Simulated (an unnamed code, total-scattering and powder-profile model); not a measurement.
# Local structure from G(r)

The sample is crystalline CaAl2Pb2. Simulated PDF in the usual small-box form: Gaussian pair peaks weighted by bi bj/⟨b⟩² (atomic numbers for X-rays), the baseline −4πρ₀r, resolution damping and a Fourier cut at Qmax. Settings: neutron weights, Uiso Pb 0.0025, Ca 0.0042, Al 0.0043 Å², Qmax 25 Å⁻¹, Qdamp 0.017 Å⁻¹, Qbroad 0.01 Å⁻¹, δ₂ 2.5 Å², r up to 8.0 Å.

r in Å, G in Å⁻²: 1.00 -0.4, 1.20 -0.6, 1.40 -0.7, 1.60 -0.7, 1.80 -0.7, 2.00 -0.9, 2.20 -1.0, 2.40 -1.2, 2.60 -1.2, 2.80 2.6, 3.00 -0.4, 3.20 3.1, 3.40 -0.9, 3.60 -1.5, 3.80 -1.2, 4.00 -0.7, 4.20 -2.0, 4.40 -2.2, 4.60 10.0, 4.80 0.8, 5.00 -2.6, 5.20 -2.4, 5.40 3.7, 5.60 0.9, 5.80 -2.3, 6.00 -2.0, 6.20 -2.3, 6.40 0.6, 6.60 3.1, 6.80 -2.8, 7.00 -1.3, 7.20 3.1, 7.40 -1.6, 7.60 -0.9, 7.80 -1.1, 8.00 7.6

**Question.** Assign the peaks at low r and give the coordination.

| maximum (Å) | G (Å⁻²) | heaviest pairs near it |
| --- | --- | --- |
| 2.86 | 3.8 | Pb–Al 2.852 to 2.895 Å, 4 per Pb on average |
| 3.24 | 3.7 | Pb–Ca 3.247 Å, 3 per Pb on average |
| 3.97 | -0.7 | Ca–Al 3.938 Å, 6 per Ca on average |

Weights bi bj/⟨b⟩² an atom pair: Pb–Pb 2.39, Pb–Ca 1.20, Pb–Al 0.88, Ca–Ca 0.60, Ca–Al 0.44, Al–Al 0.32.

Further pairs under 3.3 Å, not among the heaviest above: Al–Al 3.240 Å, 3 per Al.

Below the shortest distance G follows −4πρ₀r with ρ₀ = 0.0356 Å⁻³, a slope of -0.447 Å⁻³. The cut at Qmax adds ripples of period 2π/Qmax = 0.25 Å.

The structure:

Space group P-3m1 (no. 164), a = 4.6006 Å, c = 7.6706 Å.

| site | atom | x | y | z |
| --- | --- | --- | --- | --- |
| 2d | Pb | 2/3 | 1/3 | 0.7564 |
| 1a | Ca | 0 | 0 | 0 |
| 2d | Al | 2/3 | 1/3 | 0.3790 |

The structure is made up (other elements in a known structure type) and was relaxed with DFT (PBE) in that symmetry; it need not be stable.

Measured cost: 10 s on 4 threads of Arm Neoverse V2, shared host (unnamed code, cell relaxation, PBE, CaAl2Pb2, 5 atoms, k-mesh 7×7×4, cutoff 420 eV).

[A formula made up here can match a known compound.]
